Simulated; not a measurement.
The electronic bands computed for InAs wire along [110], 24 atoms a period, H-terminated.

Computed with an electronic-structure code: DFT PBE, plane waves, PAW; relaxation at a fixed period; PAW set soft_1. Settings: stretch 1.1, cutoff 420 eV, 1×1×13 k-mesh, Fermi-Dirac occupations, smearing width 0.05 eV, PAW set soft 1. Values taken over the cell's volume include its vacuum. The program's warnings: k point list ram cut and stress SCF threshold loose.

Electronic bands along the path, in eV, zero at the Fermi level; v1 is the highest filled band, c1 the lowest empty one:

```csv
point,v4,v3,v2,v1,c1,c2,c3,c4
Γ,-0.78,-0.76,-0.65,-0.40,0.31,0.44,0.55,0.67
halfway,-1.00,-0.86,-0.72,-0.58,1.61,1.64,1.85,1.94
Z,-1.25,-1.12,-1.04,-0.87,1.75,1.83,2.19,2.33
```

Q: What are the main numbers here, and why do they look so?

The path shows an indirect gap of 0.68 eV (valence top between Γ and Z, conduction bottom at Γ). The least direct gap is 0.71 eV. The 352 valence electrons fill 176 bands exactly, which allows a gap.

Run time: 37 min on 4 threads of Arm Neoverse V1, shared host (relaxation of atoms and bands, PBE, In3As3H4, 40 atoms, k-mesh 1×1×13, cutoff 420 eV).

[Logs are printed without paths, hosts, clocks, repeated set-up lines and the standing remarks that a program may print on its own settings, such as how far it seeks lower states.]

[Hosts, paths, dates, database ids (printed as entryN), source tags and the programs' standing remarks are cut or masked in the printed files.]
